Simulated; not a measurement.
# MgBiS3 (built on the sites of a database entry of BaBiO3): following an unstable mode

Wanted: the energy along a soft mode of MgBiS3 (built on the sites of a database entry of BaBiO3) and the structure at the end.

Method: DFT RPBE, scalar-relativistic, plane waves, PAW.

The structure was built from a prototype and need not be the compound's stable phase.

### Step 1. The structure

The structure is cubic, space group Pm-3m (No. 221). Conventional cell: a = 5.224 Å, b = 5.224 Å, c = 5.224 Å, α = 90.00°, β = 90.00°, γ = 90.00°. Nearest to Mg lie 12 S at 3.69 Å. Bi has 6 S at 2.61 Å nearest. S has 2 Bi at 2.61 Å nearest. Farther neighbours and most contacts between anions are not listed.

### Step 2. Phonons on a q mesh

The cell comes from relaxations at this level that are not shown. Stability and thermal properties need the whole zone. Linear response on a 2×2×2 q mesh gives force constants as far as a supercell of that size would.

File input.yaml:

```yaml
crystal:
  lattice:
    - [5.2242540258, 0.0, 0.0]
    - [0.0, 5.2242540258, 0.0]
    - [0.0, 0.0, 5.2242540258]
  atoms:
    - { symbol: Mg, position: [0.5, 0.5, 0.5] }
    - { symbol: Bi, position: [0.0, 0.0, 0.0] }
    - { symbol: S, position: [0.0, 0.5, 0.0] }
    - { symbol: S, position: [0.5, 0.0, 0.0] }
    - { symbol: S, position: [0.0, 0.0, 0.5] }
kpoints:
  mp_grid: { grid: [8, 8, 8] }
hamiltonian:
  xc: rpbe
scf:
  occupations: { method: methfessel_paxton, width: 0.2 }
output:
  eigenvalues: true
phonons:
  method: dfpt
  qmesh: [2, 2, 2]
  temperatures: { t_max: 1000, t_step: 50 }
  qpath:
    path:
      - [[0.0, 0.0, 0.0], [0.0, 0.5, 0.0], [0.5, 0.5, 0.0], [0.0, 0.0, 0.0], [0.5, 0.5, 0.5], [0.0, 0.5, 0.0]]
      - [[0.5, 0.5, 0.5], [0.5, 0.5, 0.0]]
    npoints: 10
```

Launch:

```bash
$ dft run input.yaml --threads 8 --pin off --max-ram 14336MiB --backend cpu --events-out ev --progress --plain --runs-dir out
```

Numbers of over 12 decimals in the logs are rounded to 6 here.

The log of the run:

```text
Engine: dft, x86_64-unknown-linux-gnu
Pseudopotentials: kind: paw
Pseudopotential: Mg, paw, valence charge 10, recommended cutoff 420 eV (normal), Mg.paw
Pseudopotential: Bi, paw, valence charge 15, recommended cutoff 420 eV (normal), Bi.paw
Pseudopotential: S, paw, valence charge 6, recommended cutoff 420 eV (normal), S.paw
Functional definition: RPBE
  parameter kappa = 0.804
  parameter beta = 0.066725
  exchange = rpbe_x(kappa = kappa, mu = beta*pi^2/3)
  correlation = pbe_c(beta = beta)
Crystal: 5 atoms, lattice volume = 142.585 Å³
Basis set: ecut = 420 eV, 2801 PW (Γ), exchange–correlation on 72×72×72 points (8 copies of the dense FFT grid, shifted against one another)
Bands: 27, of which v1, the nominal top of the filled ones, is band 22 counted from 1 (21 counted from 0)
Symmetry: 48 space group operations
k-points: 35 of 512
Non-local potential: Mg, projectors of the file, l = 0: 3, l = 1: 2, l = 2: 1
Non-local potential: Bi, projectors of the file, l = 0: 2, l = 1: 2, l = 2: 2, l = 3: 2
Non-local potential: S, projectors of the file, l = 0: 2, l = 1: 2, l = 2: 2
PAW form: soft (Blöchl's): semilocal exchange-correlation on the pseudo side does not see the compensation charge
PAW frozen core: Mg, regenerated for the run's functional, and the local potential with it (the file was generated under x = pbe(κ = 0.804, μ = 0.219515), c = pbe(β = 0.066725))
PAW frozen core: Bi, regenerated for the run's functional, and the local potential with it (the file was generated under x = pbe(κ = 0.804, μ = 0.219515), c = pbe(β = 0.066725))
PAW frozen core: S, regenerated for the run's functional, and the local potential with it (the file was generated under x = pbe(κ = 0.804, μ = 0.219515), c = pbe(β = 0.066725))
PAW one-centre angular grid: Mg, 110 points (default); XC on 64 Gauss nodes
PAW one-centre angular grid: Bi, 590 points (default); XC on 64 Gauss nodes
PAW one-centre angular grid: S, 110 points (default); XC on 64 Gauss nodes
Initial density: superposition of atomic densities (neutral atoms: chi_scale 0, normalization atom), corrected by the library's trained network
Initial wavefunctions: pseudopotential atomic-orbital guess
Functional: x = rpbe, c = pbe(β = 0.066725)
SCF iter   1: F=—  HF=-17054.264198 eV  |F-HF|=—  |Δ(HF+E_count)|=         —  Δρ=3.57e-3  dr2=6.80e-2  ethr=1.77e-3  ⟨swp⟩=6.4  Hψ=4465  notcnv=0
preconditioner: auto → Kerker (q_TF=auto, 2.234 Å⁻¹)  [metal: Δε(μ)=0.018 eV  Ē_g=8.273 eV  σ=0.200 eV  W_gap=0.07  n_scr=26 (ndim 8)  ℏωp=15.5 eV  f_vac=0.006  D(μ)=3.83/eV (n_scr^D=26)]
SCF iter   2: F=—  HF=-17054.255197 eV  |F-HF|=—  |Δ(HF+E_count)|=   9.00e-3  S|Δr|=    0.00e0  Δρ=2.49e-3  dr2=3.62e-2  ethr=1.58e-4  ⟨swp⟩=1.0  Hψ=1225  notcnv=0  defer=4
SCF iter   3: F=—  HF=-17054.247191 eV  |F-HF|=—  |Δ(HF+E_count)|=   8.01e-3  S|Δr|=    0.00e0  Δρ=6.61e-4  dr2=1.88e-3  ethr=8.41e-5  ⟨swp⟩=2.0  Hψ=1098  notcnv=0  defer=4
SCF iter   4: F=—  HF=-17054.246718 eV  |F-HF|=—  |Δ(HF+E_count)|=   4.74e-4  S|Δr|=    0.00e0  Δρ=2.70e-4  dr2=1.60e-4  ethr=4.38e-6  ⟨swp⟩=2.2  Hψ=1595  notcnv=0  defer=4
SCF iter   5: F=—  HF=-17054.246693 eV  |F-HF|=—  |Δ(HF+E_count)|=   2.43e-5  S|Δr|=    0.00e0  Δρ=7.05e-5  dr2=1.07e-5  ethr=3.71e-7  ⟨swp⟩=2.2  Hψ=1560  notcnv=0  defer=4
SCF iter   6: F=—  HF=-17054.246687 eV  |F-HF|=—  |Δ(HF+E_count)|=   6.16e-6  S|Δr|=    0.00e0  Δρ=2.98e-5  dr2=2.77e-6  ethr=2.50e-8  ⟨swp⟩=2.6  Hψ=1759  notcnv=0  defer=4
SCF iter   7: F=—  HF=-17054.246703 eV  |F-HF|=—  |Δ(HF+E_count)|=   1.61e-5  S|Δr|=    0.00e0  Δρ=7.72e-6  dr2=2.08e-7  ethr=6.43e-9  ⟨swp⟩=2.4  Hψ=1417  notcnv=0  defer=10
SCF iter   8: F=—  HF=-17054.246703 eV  |F-HF|=—  |Δ(HF+E_count)|=   1.85e-7  S|Δr|=    0.00e0  Δρ=2.80e-6  dr2=2.50e-8  ethr=4.83e-10  ⟨swp⟩=2.0  Hψ=1355  notcnv=0  defer=10
SCF iter   9: F=—  HF=-17054.246703 eV  |F-HF|=—  |Δ(HF+E_count)|=   2.64e-8  S|Δr|=    0.00e0  Δρ=8.73e-7  dr2=3.94e-9  ethr=5.82e-11  ⟨swp⟩=2.1  Hψ=1273  notcnv=0  defer=10
SCF iter  10: F=—  HF=-17054.246703 eV  |F-HF|=—  |Δ(HF+E_count)|=   1.63e-9  S|Δr|=    0.00e0  Δρ=2.82e-7  dr2=2.00e-10  ethr=9.17e-12  ⟨swp⟩=2.0  Hψ=1164  notcnv=0  defer=10
SCF iter  11: F=-17054.246703 eV  HF=-17054.246703 eV  |F-HF|=7.28e-12  |Δ(HF+E_count)|=  4.22e-10  S|Δr|=    0.00e0  Δρ=6.24e-8  dr2=9.32e-12  ethr=1.00e-12  ⟨swp⟩=9.5  Hψ=5705  notcnv=0
SCF 1 converged in 11 iterations: F = -17054.246703 eV  dr2 = 9.32e-12
  greatest PAW one-centre occupation: 1.000 electrons in one spin orbital (limit 2), on the Mg atom at site 0 (counted from 0), in its partial waves of l = 0
phonons: the bands overlap, so this run is a metal and interpolates without the dipole-dipole term. If the crystal is really an insulator or semiconductor, its LO-TO splitting is missing
NSCF: frozen V_eff on 35 k-points
NSCF: frozen V_eff on 125 k-points
DFPT response loops at q = (0, 0, 0) (fractional): preconditioner auto → Kerker (q_TF=auto, 2.234 Å⁻¹) (partly filled bands, converged f_vac=0.003); β = 1.00, the filter's whole step (`scf.mixing.beta` (0.50) is not read by the response loops under this deck's `scf.mixing.preconditioner`; to damp them name `kerker` or `kerker_dos`, under which they read `scf.mixing.beta`, and type it under 1.00, their step now; both keys bind the ground state too); Broyden in place of MSR1
NSCF: frozen V_eff on 250 k-points
DFPT response loops at q = (0, 0, -0.5) (fractional): mixed as the last ones told, above
NSCF: frozen V_eff on 250 k-points
DFPT response loops at q = (0, -0.5, -0.5) (fractional): mixed as the last ones told, above
NSCF: frozen V_eff on 250 k-points
DFPT response loops at q = (-0.5, -0.5, -0.5) (fractional): mixed as the last ones told, above
SCF converged after 11 iterations
Stability not checked: this state was not tested for a lower state beside it, because cold or Methfessel-Paxton smearing, or corrected tetrahedra, fill the levels in a way that the test cannot read (fill_not_monotonic; see scf.lower_state_search)
Free energy (F): -17054.246703 eV
Harris-Foulkes:  -17054.246703 eV  (|F-HF|=7.28e-12)
Internal energy: -17054.237570 eV  (E = F + TS)
E sigma→0 (E₀):  -17054.244420 eV
Entropy (-TS):   -0.009133 eV (-1.827 meV/atom)
Fermi energy:    4.631095 eV
--- Per-component energies (eV) ---
  E_band       = -578.438482
  E_kinetic    = 691.296880
  E_local      = -4107.198559  (includes V_loc(G=0)·N_el)
  E_nonlocal   = 743.953650
  E_hartree    = 1432.661360
  E_xc         = -468.279930
  E_vxc        = -437.808162  (∫ρ·V_xc dr)
  E_paw        = -12788.097897  (= ΣΔE_a)
  E_vpaw       = -334.004559  (= ΣTr[D̂ρ^β])
  E_aug_tail   = -0.000426  (compensation charges beyond the density's cutoff)
  E_ewald      = -2558.495293
  E_core_change = -0.077355  (= ΣΔE_core)
  E_smearing   = -0.009133  (= −TS)
  E_closure    = -0.000000  (closes the sum)
  Σ components = -17054.246703   (vs F -17054.246703, Δ=0.00e0)
--- Band table (eV; the first three rows and the last of 35) ---
  k-point 0: bands = [... 18 lower, 3.7167, 3.8471, 3.8471, 3.8471, 4.3013, 10.3506, 10.3506, 10.4770, ... 1 higher]
  k-point 1: bands = [... 18 lower, 3.6744, 3.7968, 3.8206, 3.8206, 4.7603, 9.7230, 10.0644, 10.0644, ... 1 higher]
  k-point 2: bands = [... 18 lower, 3.5141, 3.6815, 3.8177, 3.8177, 5.4357, 8.8637, 9.7686, 9.7686, ... 1 higher]
  k-point 34: bands = [... 18 lower, 4.3775, 4.7918, 4.7918, 4.7918, 6.3789, 6.3789, 6.3789, 6.9061, ... 1 higher]
--- Phonons (Γ-DFPT): 4 representative perturbations + reference (Σ response iterations 12) ---
  ASR residual: 3.257e-5 → 0.000e0 eV/Å²; symmetrization residual: 4.395e-6 eV/Å²
  ASR residual per site (eV/Å²): 2.03e-5 8.40e-7 3.26e-5 3.26e-5 3.26e-5
  Γ frequencies (cm⁻¹): -192.88 -192.88 -192.88 -178.11 -178.11 -178.11 0.00 0.00 0.00 26.49 26.49 26.49 265.80 265.80 265.80
--- Phonons (arbitrary-q DFPT): 4 irreducible q on the 2×2×2 mesh ---
  q = [0.0000, 0.0000, 0.0000] (star 1, of the zone-centre solve; hermiticity 1.17e-6, symmetrization 4.34e-12): -192.88 -192.88 -192.88 -178.11 -178.11 -178.11 0.00 0.00 0.00 26.49 26.49 26.49 265.80 265.80 265.80
  q = [0.0000, 0.0000, -0.5000] (star 3, 9 solved perturbations in 975 linear systems a pass and spin channel, the states on 125 of 512 k-point pairs; hermiticity 5.70e-7, symmetrization 3.78e-8): -183.09 -183.09 -172.37 -127.75 -127.75 -121.72 -105.71 -57.79 -57.79 32.39 32.39 116.66 270.96 270.96 332.58
  q = [0.0000, -0.5000, -0.5000] (star 3, 9 solved perturbations in 975 linear systems a pass and spin channel, the states on 125 of 512 k-point pairs; hermiticity 1.22e-6, symmetrization 2.34e-8): -186.60 -186.60 -171.69 -140.56 -119.41 -119.41 -40.26 4.74 4.74 43.82 123.17 123.17 277.60 320.83 335.97
  q = [-0.5000, -0.5000, -0.5000] (star 1, 4 solved perturbations in 350 linear systems a pass and spin channel, the states on 125 of 512 k-point pairs; hermiticity 9.96e-7, symmetrization 8.62e-8): -191.55 -191.55 -191.55 -172.99 -172.99 -172.99 106.89 106.89 106.89 125.64 125.64 125.64 320.11 320.11 341.03
  sum rule: each row above includes the acoustic sum rule's correction from the zone centre's row sums; it moved no ω² by more than (0.53 cm⁻¹)²
  mesh force constants: q→R imaginary residual 5.23e-18; ASR residual 3.257e-5 → 0.000e0 eV/Å²; symmetrization residual 1.421e-14 eV/Å²
  interpolated dispersion: 62 rows × 15 modes
  density of states and harmonic sums: on the 12×12×12 q-mesh, interpolated from the force constants of a 2×2×2 supercell (no non-analytic term)
  largest difference from the sums on the solved wave vectors: F 1.01e-1 eV, S 1.43e-4 and C_V 2.47e-5 eV/K
  zero-point energy: 0.076269 eV/cell   skipped modes (ω ≤ 0): 634, of them read as no rigid motion or as one in doubt: 631 (7.587e0 modes/cell left out, lowest -192.88 cm⁻¹)   left out of the sums: 5.06e-1 of the cell's modes: C_V's classical limit lies that fraction below 3 k_B per atom; for a crystal, a wire or a layer, F and S can be off by more, and a phonons.interpolated_qmesh denser along its periods is the remedy for the sampling
```

The job ended after 86 s (8 threads of Intel Xeon Platinum 8488C (Sapphire Rapids), shared host; peak memory 1.6 GiB; 10 min of CPU time).

This step gave:

| Quantity | Value |
| --- | --- |
| volume per atom | 28.52 Å³ |
| gap on the k-mesh | 0 eV |
| sum-rule residual before enforcement | 3.26e-5 eV/Å² |
| lowest frequency on the path | -192.9 cm⁻¹ |
| point group | m-3m |
| highest frequency on the path or at a solved wavevector | 341.0 cm⁻¹ |
| highest optical mode at the zone centre (no LO-TO term) | 265.8 cm⁻¹ |
| lowest optical zone-centre mode | -192.9 cm⁻¹ |
| lowest mode on the q mesh (acoustic modes at Γ apart) | -192.9 cm⁻¹ |

Frequencies (cm⁻¹) solved at each irreducible wavevector; negative means imaginary. Frequencies by wavevector, by row:

| q in reciprocal lattice units | star | mode 1 | mode 2 | mode 3 | mode 4 | mode 13 | mode 14 | mode 15 |
| --- | --- | --- | --- | --- | --- | --- | --- | --- |
| 0 0 0 | 1 | -192.9 | -192.9 | -192.9 | -178.1 | 265.8 | 265.8 | 265.8 |
| 0 0 -0.5 | 3 | -183.1 | -183.1 | -172.4 | -127.8 | 271 | 271 | 332.6 |
| 0 -0.5 -0.5 | 3 | -186.6 | -186.6 | -171.7 | -140.6 | 277.6 | 320.8 | 336 |
| -0.5 -0.5 -0.5 | 1 | -191.6 | -191.6 | -191.6 | -173 | 320.1 | 320.1 | 341 |

Interpolated from a 2×2×2 q mesh. The phonon branches at the labelled points (cm⁻¹):

```csv
point,branch 1,branch 2,branch 3,branch 4,branch 12,branch 13,branch 14,branch 15
Γ,-193,-193,-193,-178,26,266,266,266
halfway,-188,-188,-175,-169,86,268,268,300
X,-183,-183,-172,-128,117,271,271,333
halfway,-188,-170,-169,-169,120,274,299,332
M,-187,-187,-172,-141,123,278,321,336
halfway,-188,-178,-172,-171,90,271,296,304
Γ,-193,-193,-193,-178,26,266,266,266
halfway,-186,-186,-169,-150,92,297,297,309
R,-192,-192,-192,-173,126,320,320,341
halfway,-185,-177,-176,-169,122,298,303,331
X,-183,-183,-172,-128,117,271,271,333
jump to R,-192,-192,-192,-173,126,320,320,341
halfway,-188,-188,-172,-172,125,301,320,336
M,-187,-187,-172,-141,123,278,321,336
```

Symmetry leaves 4 wavevectors to solve. The lowest mode among them, the acoustic zeros apart, lies at Γ and is imaginary, 192.9i cm⁻¹, so the energy falls along it.

### Step 3. The mode frozen in, largest atomic shift 0 Å

The mode followed lies at Γ with frequency 192.9i cm⁻¹ and is 3-fold degenerate, the softest among the wavevectors solved. At small amplitude the distorted cell has space group no. 160 by a symmetry search on the positions. The undistorted cell that holds it gives the zero of energy on the same k mesh.

input.yaml, the sections that differ from step 2:

```yaml
output:
  forces: true
  stress: true
  eigenvalues: true
# crystal, kpoints, hamiltonian, scf: as in step 2
# phonons: removed
```

The log of the run:

```text
[...]
Crystal: 5 atoms, lattice volume = 142.585 Å³
Basis set: ecut = 420 eV, 2801 PW (Γ), exchange–correlation on 72×72×72 points (8 copies of the dense FFT grid, shifted against one another)
Bands: 27, of which v1, the nominal top of the filled ones, is band 22 counted from 1 (21 counted from 0)
Symmetry: 48 space group operations
[...]
k-points: 35 of 512
[...]
k-point 0: bands = [... 18 lower, 3.7167, 3.8471, 3.8471, 3.8471, 4.3014, 10.3508, 10.3508, 10.4770, ... 1 higher]
  k-point 1: bands = [... 18 lower, 3.6744, 3.7968, 3.8205, 3.8205, 4.7604, 9.7231, 10.0645, 10.0645, ... 1 higher]
  k-point 2: bands = [... 18 lower, 3.5141, 3.6815, 3.8177, 3.8177, 5.4357, 8.8638, 9.7686, 9.7686, ... 1 higher]
  k-point 34: bands = [... 18 lower, 4.3775, 4.7918, 4.7918, 4.7918, 6.3789, 6.3789, 6.3789, 6.9062, ... 1 higher]
[key lines of the parts left out:]
SCF converged after 8 iterations
Free energy (F): -17054.246703 eV
Fermi energy:    4.631101 eV
P = ⅓ Tr σ = -0.0006 GPa (-0.006 kbar)
```

Wall time 0.94 s (8 threads); peak memory 0.65 GiB.

This run has no spin polarisation although its electron count is odd.

This step gave:

```
pressure                         : -5.96e-4 GPa
energy from the undistorted cell : 0 meV/atom
```

### Step 4. The mode frozen in, largest atomic shift 0.6 Å

The atoms are moved along the unstable eigenvector, the largest shift by 0.6 Å, with the cell fixed.

input.yaml, the sections that differ from step 3:

```yaml
crystal:
  lattice:
    - [5.2242540258, 0.0, 0.0]
    - [0.0, 5.2242540258, 0.0]
    - [0.0, 0.0, 5.2242540258]
  atoms:
    - { symbol: Mg, position: [0.4336919377, 0.5663080623, 0.5663080623] }
    - { symbol: Bi, position: [-0.0010319451, 0.0010319451, 0.0010319451] }
    - { symbol: S, position: [0.0266502422, 0.4963050459, -0.0266502422] }
    - { symbol: S, position: [0.5036949541, -0.0266502422, -0.0266502422] }
    - { symbol: S, position: [0.0266502422, -0.0266502422, 0.4963050459] }
# kpoints, hamiltonian, scf, output: as in step 3
```

The log of the run:

```text
[...]
Crystal: 5 atoms, lattice volume = 142.585 Å³
Basis set: ecut = 420 eV, 2801 PW (Γ), exchange–correlation on 72×72×72 points (8 copies of the dense FFT grid, shifted against one another)
Bands: 27, of which v1, the nominal top of the filled ones, is band 22 counted from 1 (21 counted from 0)
Symmetry: 6 space group operations
[...]
k-points: 65 of 512 (time reversal used)
[...]
k-point 0: bands = [... 18 lower, 3.6045, 3.8053, 3.8053, 3.8792, 4.9314, 9.6636, 9.7421, 9.7421, ... 1 higher]
  k-point 1: bands = [... 18 lower, 3.6222, 3.7241, 3.7814, 3.8624, 5.2096, 9.5660, 9.7435, 9.7844, ... 1 higher]
  k-point 2: bands = [... 18 lower, 3.5707, 3.5756, 3.7693, 3.8311, 5.7701, 9.0397, 9.7659, 9.8278, ... 1 higher]
  k-point 64: bands = [... 18 lower, 4.6158, 4.6158, 4.8262, 5.0358, 5.8470, 6.4668, 6.4668, 7.2098, ... 1 higher]
[key lines of the parts left out:]
SCF converged after 6 iterations
Free energy (F): -17055.049256 eV
Fermi energy:    4.612715 eV
P = ⅓ Tr σ = 0.4407 GPa (4.407 kbar)
```

It took 2 s on 8 threads; peak memory 0.62 GiB.

Numbers from this step:

```yaml
pressure: 0.4407 GPa
energy_from_the_undistorted_cell: -160.9 meV/atom
```

The energy, extrapolated to zero smearing, is -160.90 meV/atom against the undistorted cell.

The run ends at a pressure of 0.44 GPa, with forces up to 1.7 eV/Å.

### Step 5. Energy along the mode, all amplitudes (two of the runs are shown above)

An imaginary frequency means negative curvature, so the energy should fall and then rise again as anharmonic terms take over.

Numbers from this step:

```
depth at the lowest point sampled  : 160.9 meV/atom
largest atomic shift at that point : 0.6 Å
```

The energy from the parent by largest atomic shift:

```
largest atomic shift (Å)  energy from the parent (meV/atom)
                   0.000                                  0
                   0.040                             -0.763
                   0.080                              -3.05
                   0.140                              -9.35
                   0.220                              -23.0
                   0.320                              -48.5
                   0.450                              -94.1
                   0.600                               -161
```

Displacement at unit largest shift by atom:

```
atom   x (Å)   y (Å)   z (Å)   size
 Mg1  -0.577   0.577   0.577  0.999
 Bi2  -0.009   0.009   0.009  0.016
  S3   0.232  -0.032  -0.232  0.330
  S4   0.032  -0.232  -0.232  0.330
  S5   0.232  -0.232  -0.032  0.330
```

The lowest of the steps tried is the last one, at 0.6 Å, 161 meV/atom below the parent; the bottom of the well need not coincide with a step.

(Continued in part 2 of 3.)

[Logs are printed without paths, hosts, clocks, repeated set-up lines and the standing remarks that a program may print on its own settings, such as how far it seeks lower states.]

[Hosts, paths, dates, database ids (printed as entryN), source tags and the programs' standing remarks are cut or masked in the printed files.]
